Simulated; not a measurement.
# Simulated STM of Rh(100)-p(2x2)-Na surface alloy, part 2 of 3

What would an STM show on Rh(100)-p(2x2)-Na surface alloy at several biases?

Plane-wave DFT, PBE-D3(BJ), built-in PAW (the session's first sound run).

So far, work function, upper face (eV): step 2 (relaxing the slab) 3.65.

## Step 3: Band densities for the images

This step: plane-wave DFT, PBE-D3(BJ), built-in PAW; Tersoff-Hamann images.

In the Tersoff-Hamann model the current follows the density of the states between the Fermi level and the bias, at the tip's place. That density is a faint tail, so the mesh is dense, empty bands are added and converged tightly, and narrow windows give the spectrum.

Input file input.yaml:

```yaml
crystal:
  lattice:
    - [5.374011537, 0.0, 0.0]
    - [0.0, 5.374011537, 0.0]
    - [0.0, 0.0, 23.384]
  atoms:
    - { symbol: Rh, position: [0.25, 0.25, 0.3634964078] }
    - { symbol: Rh, position: [0.25, 0.75, 0.3634964078] }
    - { symbol: Rh, position: [0.75, 0.25, 0.3634964078] }
    - { symbol: Rh, position: [0.75, 0.75, 0.3634964078] }
    - { symbol: Rh, position: [0.0, 0.0, 0.444748546] }
    - { symbol: Rh, position: [0.0, 0.5, 0.444748546] }
    - { symbol: Rh, position: [0.5, 0.0, 0.444748546] }
    - { symbol: Rh, position: [0.5, 0.5, 0.444748546] }
    - { symbol: Rh, position: [0.2526108972, 0.2526108972, 0.5262221238] }
    - { symbol: Rh, position: [0.2526108972, 0.7473891028, 0.5262221238] }
    - { symbol: Rh, position: [0.7473891028, 0.2526108972, 0.5262221238] }
    - { symbol: Rh, position: [0.7473891028, 0.7473891028, 0.5262221238] }
    - { symbol: Rh, position: [0.0, 0.0, 0.6034735426] }
    - { symbol: Rh, position: [0.0, 0.5, 0.6022538857] }
    - { symbol: Rh, position: [0.5, 0.0, 0.6022538857] }
    - { symbol: Na, position: [0.5, 0.5, 0.6500003117] }
kpoints:
  mp_grid: { grid: [12, 12, 1] }
hamiltonian:
  xc: pbe
  dispersion: d3bj
scf:
  occupations: { method: fermi_dirac, width: 0.05 }
  convergence: { dr2_threshold: 1.0e-09 }
  n_extra_bands: 31
efield:
  axis: 3
  dipole_correction: true
  ramp_position: 0.97
  ramp_width: 0.06
output:
  band_densities:
    - { e_range: [-0.3, 0] }
    - { e_range: [-1.0, 0] }
    - { e_range: [-2.0, 0] }
    - { e_range: [0, 0.3] }
    - { e_range: [0, 1.0] }
    - { e_range: [0, 2.0] }
    - { e_range: [-2.0, -1.8] }
    - { e_range: [-1.8, -1.6] }
    - { e_range: [-1.6, -1.4] }
    - { e_range: [-1.4, -1.2] }
    - { e_range: [-1.2, -1.0] }
    - { e_range: [-1.0, -0.8] }
    - { e_range: [-0.8, -0.6] }
    - { e_range: [-0.6, -0.4] }
    - { e_range: [-0.4, -0.2] }
    - { e_range: [-0.2, 0.0] }
    - { e_range: [0.0, 0.2] }
    - { e_range: [0.2, 0.4] }
    - { e_range: [0.4, 0.6] }
    - { e_range: [0.6, 0.8] }
    - { e_range: [0.8, 1.0] }
    - { e_range: [1.0, 1.2] }
    - { e_range: [1.2, 1.4] }
    - { e_range: [1.4, 1.6] }
    - { e_range: [1.6, 1.8] }
    - { e_range: [1.8, 2.0] }
  band_residual_tolerance: 0.0001
  dos: { projected: true, e_range: [-5, 4] }
  write_potential: true
  write_density: true
  volumetric_format: npy
```

Command:

```sh
> dft run input.yaml --threads 4 --pin off --max-ram 6144MiB --backend cpu --events-out ev --progress --plain --runs-dir out
```

Numbers of over 12 decimals in the logs are rounded to 6 here.

What it wrote:

```text
[...]
Crystal: 16 atoms, lattice volume = 675.330 Å³
Basis set: ecut = 420 eV, 13135 PW (Γ)
Bands: 163, of which v1, the nominal top of the filled ones, is band 132 counted from 1 (131 counted from 0)
Symmetry: 8 space group operations
[...]
k-points: 28 of 144
[...]
SCF iter   1: F=—  HF=-97528.834465 eV  |F-HF|=—  |Δ(HF+E_count)|=         —  Δρ=7.65e-3  dr2=2.37e0  ethr=1.77e-3  p=0.206 e·Å  D=5.51e-2 V/Å  ΔV_dip=-1.29 eV  dr2_dipole=4.83e-1  V_vac-E_F(+/−)=3.47/4.76 eV  ⟨swp⟩=7.6  Hψ=19251  notcnv=0  defer=238
[...]
SCF iter  11: F=-97528.797530 eV  HF=-97528.797530 eV  |F-HF|=1.75e-9  |Δ(HF+E_count)|=   5.49e-9  Δρ=2.56e-7  dr2=7.66e-10  ethr=1.00e-12  p=0.222 e·Å  D=5.95e-2 V/Å  ΔV_dip=-1.39 eV  dr2_dipole=9.07e-11  V_vac-E_F(+/−)=3.68/5.07 eV  ⟨swp⟩=22.2  Hψ=19525  notcnv=0
SCF 1 converged in 11 iterations: F = -97528.797530 eV  dr2 = 7.66e-10
[...]
WARN: The output density's exchange-correlation potential varies sharply where the density is thin. Do not read a vacuum level from v_tot or v_xc, or from such a field of the output density. On a cell that repeats whose density bears no net charge and no dipole along the vacuum's axis use v_es (v_loc + v_h of the components); under efield.dipole_correction with no amplitude use v_es + v_field, which holds any externa [...]
SCF converged after 11 iterations
Free energy (F): -97528.797530 eV
[...]
Internal energy: -97528.575184 eV  (E = F + TS)
E sigma→0 (E₀):  -97528.686357 eV
Entropy (-TS):   -0.222346 eV (-13.897 meV/atom)
Fermi energy:    4.027751 eV
Dipole field:    D = 0.059487 V/Å  (p = 0.222013 e·Å, saw-weighted, corrected)
Work function:   Φ+ = 3.6754 eV   Φ− = 5.0665 eV
[...]
--- Band table (eV; the first three rows and the last of 28) ---
  k-point 0: bands = [... 128 lower, 4.1649, 4.1840, 4.2176, 4.4285, 4.4285, 4.4489, 4.5464, 4.6313, ... 27 higher]
  k-point 1: bands = [... 128 lower, 4.1289, 4.1556, 4.2188, 4.4050, 4.4276, 4.4394, 4.5003, 4.5907, ... 27 higher]
  k-point 2: bands = [... 128 lower, 4.1255, 4.1304, 4.2264, 4.2819, 4.3199, 4.3648, 4.4500, 4.4910, ... 27 higher]
  k-point 27: bands = [... 128 lower, 3.1668, 3.2170, 3.2170, 3.5670, 3.5670, 3.6878, 3.7460, 3.8213, ... 27 higher]
--- Band densities, each state counted as filled ---
  window                                       electrons  max residual (eV)  cut levels
  e_range: [-0.3, 0]                            8.097222             4.0e-6           0
  e_range: [-1, 0]                             27.791667             4.0e-6           0
  e_range: [-2, 0]                             52.458333             4.0e-6           0
  e_range: [0, 0.3]                             7.375000             2.9e-5           0
  e_range: [0, 1]                              22.847222             5.0e-5           0
  e_range: [0, 2]                              27.513889             5.0e-5           0
  e_range: [-2, -1.8]                           4.305556             2.1e-6           0
  e_range: [-1.8, -1.6]                         4.888889             2.2e-6           0
  e_range: [-1.6, -1.4]                         4.930556             2.1e-6           0
  e_range: [-1.4, -1.2]                         5.736111             2.2e-6           0
  e_range: [-1.2, -1]                           4.805556             2.2e-6           0
  e_range: [-1, -0.8]                           5.291667             2.2e-6           0
  e_range: [-0.8, -0.6]                         5.888889             2.2e-6           0
  e_range: [-0.6, -0.4]                         5.486111             2.2e-6           0
  e_range: [-0.4, -0.2]                         5.611111             2.3e-6           0
  e_range: [-0.2, 0]                            5.513889             4.0e-6           0
  e_range: [0, 0.2]                             5.375000             2.4e-5           0
  e_range: [0.2, 0.4]                           3.916667             3.0e-5           0
  e_range: [0.4, 0.6]                           6.888889             5.0e-5           0
  e_range: [0.6, 0.8]                           4.750000             3.5e-5           0
  e_range: [0.8, 1]                             1.916667             3.4e-5           0
  e_range: [1, 1.2]                             1.055556             3.3e-5           0
  e_range: [1.2, 1.4]                           1.069444             3.5e-5           0
  e_range: [1.4, 1.6]                           0.958333             3.2e-5           0
  e_range: [1.6, 1.8]                           1.000000             3.3e-5           0
  e_range: [1.8, 2]                             0.583333             2.2e-5           0
```

Elapsed: 2 min, on 4 threads of AMD EPYC 7B13 (Zen 3), shared host; peak memory 4.4 GiB.

This step gave:

* energy at zero smearing: -97528.6864 eV
* work function, upper face: 3.675 eV
* work function, lower face: 5.066 eV
* dipole along the normal: 0.2220 e·Å
* decay constant at -0.3 V: 1.029 Å⁻¹
* decay constant at -1 V: 1.071 Å⁻¹
* decay constant at -2 V: 1.086 Å⁻¹
* decay constant at +0.3 V: 1.003 Å⁻¹
* decay constant at +1 V: 0.9587 Å⁻¹
* decay constant at +2 V: 0.7988 Å⁻¹
* step between the vacuum levels: -1.391 eV

Tip height over the top atom over a1 and a2. Constant current at the density 4.099e-06 e/Å^3, sample bias +0.3 V.

Ten even steps from '_' (3.87 Å) to '@' (4.10 Å):
```
______..::--==++++**++++==--::..____
____..::::====++******++====::::..__
....::::--==++**********++==--::::..
::::::--==++**##########**++==--::::
----====++**####%%%%%%####**++====--
======++**####%%%%@@%%%%####**++====
++++++**####%%@@@@@@@@@@%%####**++++
++++****##%%%%@@@@@@@@@@%%%%##****++
++******##%%@@@@@@@@@@@@@@%%##******
++++****##%%%%@@@@@@@@@@%%%%##****++
++++++**####%%@@@@@@@@@@%%####**++++
======++**####%%%%@@%%%%####**++====
----====++**####%%%%%%####**++====--
::::::--==++**##########**++==--::::
....::::--==++**********++==--::::..
____..::::====++******++====::::..__
______..::--==++++**++++==--::..____
______..::--==++++++++++==--::..____
```
Columns: a1 from 0 to 0.944; rows upwards: a2 from 0 to 0.944.

Tip height over the top atom over a1 and a2. Constant current at the density 3.340e-04 e/Å^3, sample bias +1 V.

Ten even steps from '0' (2.39 Å) to '9' (2.58 Å):
```
000013567876531000
000013567876531000
000123578887532100
111234678887643211
333345678887654333
455566789998766555
666777899999877766
777888999999988877
888888999999988888
777888999999988877
666777899999877766
455566789998766555
333345678887654333
111234678887643211
000123578887532100
000013567876531000
000013567876531000
000013467876431000
```
Columns: a1 from 0 to 0.944; rows upwards: a2 from 0 to 0.944.

Tip height over the top atom over a1 and a2. Constant current at the density 1.101e-04 e/Å^3, sample bias -0.3 V.

Ten even steps from '0' (2.479 Å) to '9' (2.554 Å):
```
997643233333234679
876432223332223467
664321122222112346
443210011211001234
332100001110000123
322100000000000122
332210000000001223
333211000000011233
333221000000012233
333211000000011233
332210000000001223
322100000000000122
332100001110000123
443210011211001234
664321122222112346
876432223332223467
997643233333234679
998643333333334689
```
Columns: a1 from 0 to 0.944; rows upwards: a2 from 0 to 0.944.

Tip height over the top atom over a1 and a2. Constant current at the density 4.077e-04 e/Å^3, sample bias -1 V.

Values in Å, 12 rows by 16 columns, each cell a mean:
```
2.490 2.488 2.487 2.488 2.495 2.508 2.523 2.535 2.539 2.534 2.521 2.506 2.494 2.488 2.487 2.489
2.488 2.487 2.485 2.485 2.490 2.500 2.512 2.522 2.526 2.521 2.511 2.499 2.489 2.484 2.485 2.487
2.496 2.494 2.489 2.486 2.486 2.489 2.496 2.502 2.504 2.501 2.495 2.489 2.486 2.486 2.490 2.494
2.511 2.508 2.502 2.495 2.488 2.485 2.486 2.487 2.489 2.487 2.486 2.486 2.489 2.495 2.503 2.509
2.534 2.530 2.521 2.509 2.497 2.487 2.480 2.476 2.475 2.476 2.480 2.488 2.498 2.510 2.522 2.531
2.543 2.539 2.529 2.515 2.501 2.488 2.479 2.473 2.471 2.473 2.480 2.489 2.503 2.517 2.530 2.540
2.537 2.534 2.524 2.511 2.498 2.487 2.479 2.475 2.474 2.475 2.480 2.488 2.499 2.512 2.525 2.534
2.521 2.517 2.510 2.500 2.491 2.485 2.483 2.482 2.482 2.482 2.483 2.486 2.492 2.501 2.511 2.518
2.499 2.497 2.492 2.488 2.486 2.488 2.493 2.498 2.500 2.497 2.492 2.488 2.486 2.488 2.492 2.497
2.490 2.488 2.485 2.484 2.487 2.495 2.505 2.514 2.517 2.513 2.504 2.494 2.487 2.484 2.485 2.488
2.489 2.488 2.486 2.487 2.494 2.506 2.520 2.533 2.536 2.531 2.519 2.505 2.493 2.487 2.486 2.488
2.491 2.489 2.488 2.490 2.498 2.511 2.527 2.539 2.544 2.538 2.525 2.509 2.496 2.489 2.488 2.490
```
Columns: a1 from 0 to 0.944; rows upwards: a2 from 0 to 0.944.

Density over a1 and a2. Constant height 4 Å over the top atom, sample bias -1 V.

Ten even steps from '0' (1.71 × 1e-5 e/Å³) to '9' (1.81 × 1e-5 e/Å³):
```
001235689998653210
011245689998654211
222345678887654322
334455677877655443
555556677777665555
666666666666666666
888777666666677788
999877665556677899
999887665556678899
999877665556677899
888777666666677788
666666666666666666
555556677777665555
334455677877655443
222345678887654322
011245689998654211
001235689998653210
000235689998653200
```
Columns: a1 from 0 to 0.944; rows upwards: a2 from 0 to 0.944.

Local density of states 4 A over the top atom against energy, zero at the Fermi level; values in e/(Å³ eV):

```csv
energy (eV),mean over the cell,over Na (atom 16),over Rh (atom 13)
-1.90,2.7e-6,3.3e-6,2.2e-6
-1.70,1.5e-6,1.8e-6,1.5e-6
-1.50,1.7e-6,2.4e-6,1.2e-6
-1.30,2.1e-6,2.4e-6,1.5e-6
-1.10,5.6e-6,6.2e-6,5.3e-6
-0.90,1.4e-5,1.7e-5,1.1e-5
-0.70,1.9e-5,2.0e-5,1.5e-5
-0.50,1.5e-5,1.2e-5,1.7e-5
-0.30,2.0e-5,1.8e-5,2.2e-5
-0.10,2.1e-5,2.2e-5,2.1e-5
0.10,1.4e-5,1.8e-5,1.1e-5
0.30,1.7e-5,1.8e-5,1.5e-5
0.50,3.0e-5,2.9e-5,2.6e-5
0.70,1.5e-5,1.9e-5,1.2e-5
0.90,2.6e-5,3.0e-5,2.3e-5
1.10,8.7e-5,1.1e-4,6.8e-5
1.30,8.1e-5,9.9e-5,6.5e-5
1.50,8.1e-5,9.4e-5,6.8e-5
1.70,1.4e-4,1.7e-4,1.1e-4
1.90,1.2e-4,1.3e-4,9.6e-5
```

States from 0 to 0.3 eV. The planar mean of the window's density by height over the top atom:

```csv
height over the top atom (Å),planar mean of the window's density (e/Å³)
1.50,5.2e-4
1.75,3.2e-4
2.00,2.0e-4
2.25,1.3e-4
2.50,7.8e-5
2.75,4.8e-5
3.00,3.0e-5
3.25,1.8e-5
3.50,1.1e-5
3.75,6.8e-6
4.00,4.1e-6
4.25,2.5e-6
4.50,1.5e-6
4.75,9.0e-7
5.00,5.4e-7
5.25,3.2e-7
5.50,1.9e-7
5.75,1.2e-7
6.00,7.0e-8
6.25,4.2e-8
6.50,2.5e-8
6.75,1.5e-8
```

Projected DOS per atom over height of the atomic layer and energy from the Fermi level. Layers: Rh4 Rh4 Rh4 Rh3 Na from below.

Values in states/eV, 22 rows by 5 columns, each cell a mean:
```
0.16 0.18 0.18 0.15 0.30
0.20 0.23 0.25 0.18 0.42
0.16 0.24 0.20 0.18 0.31
0.25 0.25 0.25 0.27 0.35
0.22 0.22 0.21 0.24 0.25
0.28 0.24 0.25 0.31 0.25
0.39 0.23 0.23 0.28 0.20
0.82 0.75 0.83 0.67 0.19
1.74 1.98 1.88 1.70 0.13
1.89 1.53 1.51 1.79 0.16
2.30 1.47 1.45 2.13 0.18
2.27 1.24 1.53 2.67 0.20
1.96 1.25 1.31 2.22 0.13
2.24 1.30 1.15 2.35 0.08
1.98 0.92 0.73 1.68 0.08
2.07 1.87 1.73 2.27 0.07
1.61 1.83 1.97 1.75 0.05
1.08 1.09 1.60 1.08 0.04
1.40 1.34 1.51 1.46 0.07
1.43 1.38 1.67 1.55 0.10
1.20 1.67 1.37 0.83 0.01
0.85 2.06 1.75 0.86 0.03
```
Columns: height of the atomic layer (Å) from 8.5 to 15.2 (not evenly spaced); rows upwards: energy from the Fermi level (eV) from -4.97 to 3.92.

Band density in the ca plane at fractional y = 0.500, with atoms of Rh and Na within 0.2 Å of it.

Ten steps, logarithmic in the rise over the least value, from '0' (0.00 Å⁻³) to '9' (0.32 Å⁻³), each cell a mean:
```
01111113689875200258998532100000000000000000
01222222367653111136776432100000000000000000
11233221134321122113444321100000000000000000
12233221122211122211222211000000000000000000
11233221245532112211111110000000000000000000
11222212468763111110000110000000000000000000
01121113689874101100000220000000000000000000
01122113578874111110000210000000000000000000
11223222357642111111111000000000000000000000
12233221134321122211122111000000000000000000
12233221123211122112333321100000000000000000
11222221246532111124665432100000000000000000
01122212578764111157887532100000000000000000
01111113799985200269998642100000000000000000
```
Columns run along c (16.0 Å, from fractional 0.28 to 0.97 of the cell), rows up along a (5.4 Å). Atoms in or near the plane, at fractional coordinates: Rh at (0.44, 0.00), Rh at (0.44, 0.50), Rh at (0.60, 0.00), Na at (0.65, 0.50).

Band density in the ca plane at fractional y = 0.500, with atoms of Rh and Na within 0.2 Å of it.

Values in Å⁻³, 8 rows by 16 columns, each cell a mean:
```
0.0 0.0 0.0 0.3 0.2 0.0 0.1 0.8 0.3 0.0 0.0 0.0 0.0 0.0 0.0 0.0
0.0 0.0 0.0 0.0 0.0 0.0 0.0 0.1 0.1 0.0 0.0 0.0 0.0 0.0 0.0 0.0
0.0 0.0 0.0 0.1 0.1 0.0 0.0 0.0 0.0 0.0 0.0 0.0 0.0 0.0 0.0 0.0
0.0 0.0 0.0 0.5 0.3 0.0 0.0 0.0 0.0 0.0 0.0 0.0 0.0 0.0 0.0 0.0
0.0 0.0 0.0 0.3 0.2 0.0 0.0 0.0 0.0 0.0 0.0 0.0 0.0 0.0 0.0 0.0
0.0 0.0 0.0 0.0 0.0 0.0 0.0 0.0 0.0 0.0 0.0 0.0 0.0 0.0 0.0 0.0
0.0 0.0 0.0 0.1 0.1 0.0 0.0 0.3 0.1 0.0 0.0 0.0 0.0 0.0 0.0 0.0
0.0 0.0 0.0 0.5 0.3 0.0 0.2 1.1 0.4 0.0 0.0 0.0 0.0 0.0 0.0 0.0
```
Columns run along c (16.0 Å, from fractional 0.28 to 0.97 of the cell), rows up along a (5.4 Å). Atoms in or near the plane, at fractional coordinates: Rh at (0.44, 0.00), Rh at (0.44, 0.50), Rh at (0.60, 0.00), Na at (0.65, 0.50).

Band density in the ca plane at fractional y = 0.500, with atoms of Rh and Na within 0.2 Å of it.

Ten steps, logarithmic in the rise over the least value, from '0' (0.0 Å⁻³) to '9' (2.4 Å⁻³), each cell a mean:
```
01122213578764211368998632100000000000000000
01223222356643211246886431100000000000000000
01233321133321222124554321000000000000000000
01233321123211222222332211000000000000000000
01233321245432222211111100000000000000000000
01122212467753212110000000000000000000000000
01122113688874211100000210000000000000000000
01122212578764211110000110000000000000000000
01223222356642222211110000000000000000000000
01233321123321223211222110000000000000000000
01233321123221222223443211000000000000000000
01233322245432222135765321000000000000000000
01122212467753211257987532100000000000000000
01122113689875211379998642100000000000000000
```
Columns run along c (16.0 Å, from fractional 0.28 to 0.97 of the cell), rows up along a (5.4 Å). Atoms in or near the plane, at fractional coordinates: Rh at (0.44, 0.00), Rh at (0.44, 0.50), Rh at (0.60, 0.00), Na at (0.65, 0.50).

By hand: a state at energy E under a flat barrier decays with κ = 0.512 √(barrier in eV) Å⁻¹. For the window at +0.3 V the mean barrier is 3.68 − (+0.15) = 3.53 eV, so κ = 0.96 Å⁻¹ for states at the zone centre; the fit gives 1.00 Å⁻¹. It is larger, as for states with momentum along the surface, which decay faster.

Over the biases and setpoints the corrugation runs from 0.017 to 0.38 Å.

## Step 4: Varying the input

A run with a changed input: it repeats the earlier run that gave the images with kpoints.mp_grid.grid from [12, 12, 1] to [3, 3, 1]; its output block differs too.

input.yaml, the sections that differ from step 3:

```yaml
kpoints:
  mp_grid: { grid: [3, 3, 1] }
output:
  band_densities: [{ e_range: [-1.0, 0] }, { e_range: [0, 1.0] }]
  write_potential: true
  write_density: true
  volumetric_format: npy
# crystal, hamiltonian, scf, efield: as in step 3
```

What it wrote:

```text
[...]
Crystal: 16 atoms, lattice volume = 675.330 Å³
Basis set: ecut = 420 eV, 13135 PW (Γ)
Bands: 163, of which v1, the nominal top of the filled ones, is band 132 counted from 1 (131 counted from 0)
Symmetry: 8 space group operations
[...]
k-points: 3 of 9
[...]
SCF iter   1: F=—  HF=-97528.403502 eV  |F-HF|=—  |Δ(HF+E_count)|=         —  Δρ=7.63e-3  dr2=1.37e0  ethr=1.77e-3  p=0.206 e·Å  D=5.51e-2 V/Å  ΔV_dip=-1.29 eV  dr2_dipole=2.54e-1  V_vac-E_F(+/−)=3.48/4.77 eV  ⟨swp⟩=8.0  Hψ=2014  notcnv=0  defer=19
[...]
SCF iter  12: F=-97528.365291 eV  HF=-97528.365291 eV  |F-HF|=2.33e-10  |Δ(HF+E_count)|=   4.98e-9  Δρ=1.42e-7  dr2=2.61e-10  ethr=1.00e-12  p=0.228 e·Å  D=6.11e-2 V/Å  ΔV_dip=-1.43 eV  dr2_dipole=2.37e-11  V_vac-E_F(+/−)=3.56/4.99 eV  ⟨swp⟩=17.7  Hψ=1660  notcnv=0
SCF 1 converged in 12 iterations: F = -97528.365291 eV  dr2 = 2.61e-10
[...]
SCF converged after 12 iterations
Free energy (F): -97528.365291 eV
[...]
Internal energy: -97528.105282 eV  (E = F + TS)
E sigma→0 (E₀):  -97528.235287 eV
Entropy (-TS):   -0.260009 eV (-16.251 meV/atom)
Fermi energy:    4.083620 eV
Dipole field:    D = 0.061131 V/Å  (p = 0.228149 e·Å, saw-weighted, corrected)
Work function:   Φ+ = 3.5629 eV   Φ− = 4.9924 eV
[...]
--- Band table (eV) ---
  k-point 0: bands = [... 128 lower, 4.2181, 4.2488, 4.2913, 4.4945, 4.4945, 4.5221, 4.6131, 4.7143, ... 27 higher]
  k-point 1: bands = [... 128 lower, 3.8646, 3.9435, 4.0838, 4.1891, 4.1946, 4.2175, 4.2577, 4.4403, ... 27 higher]
  k-point 2: bands = [... 128 lower, 3.7014, 3.7909, 3.8150, 3.8375, 3.9628, 4.0362, 4.0701, 4.1483, ... 27 higher]
--- Band densities, each state counted as filled ---
  window                                       electrons  max residual (eV)  cut levels
  e_range: [-1, 0]                             30.444444             3.2e-6           0
  e_range: [0, 1]                              22.666667             2.0e-4           0
```

It took 13 s on 4 threads; peak memory 1.7 GiB.

```csv
quantity,this run,earlier run,difference
"work function, upper face (eV)",3.563,3.675,-0.11
"work function, lower face (eV)",4.992,5.066,-0.074
dipole along the normal (e·Å),0.2281,0.2220,0.0061
decay constant at -1 V (Å⁻¹),1.106,1.071,0.035
"corrugation at -1 V, setpoint from 2.5 Å (Å)",0.1551,0.07550,0.080
decay constant at +1 V (Å⁻¹),0.8770,0.9587,-0.082
"corrugation at +1 V, setpoint from 2.5 Å (Å)",0.2179,0.1928,0.025
```

What moves beyond 0.01 in its unit (for the dipole 0.5 % and 5e-5 e·Å, for corrugations under 0.1 Å a tenth of their size): work function, upper face (-0.113 eV), corrugation at -1 V, setpoint from 2.5 Å (+0.0796 Å), decay constant at +1 V (-0.0817 Å⁻¹), work function, lower face (-0.0741 eV) and dipole along the normal (+0.00614 e·Å), among others.

The change shows in the results, which are not taken further.

(Continued in part 3 of 3.)

[Logs are printed without paths, hosts, clocks, repeated set-up lines and the standing remarks that a program may print on its own settings, such as how far it seeks lower states.]

[Hosts, paths, dates, database ids (printed as entryN), source tags and the programs' standing remarks are cut or masked in the printed files.]
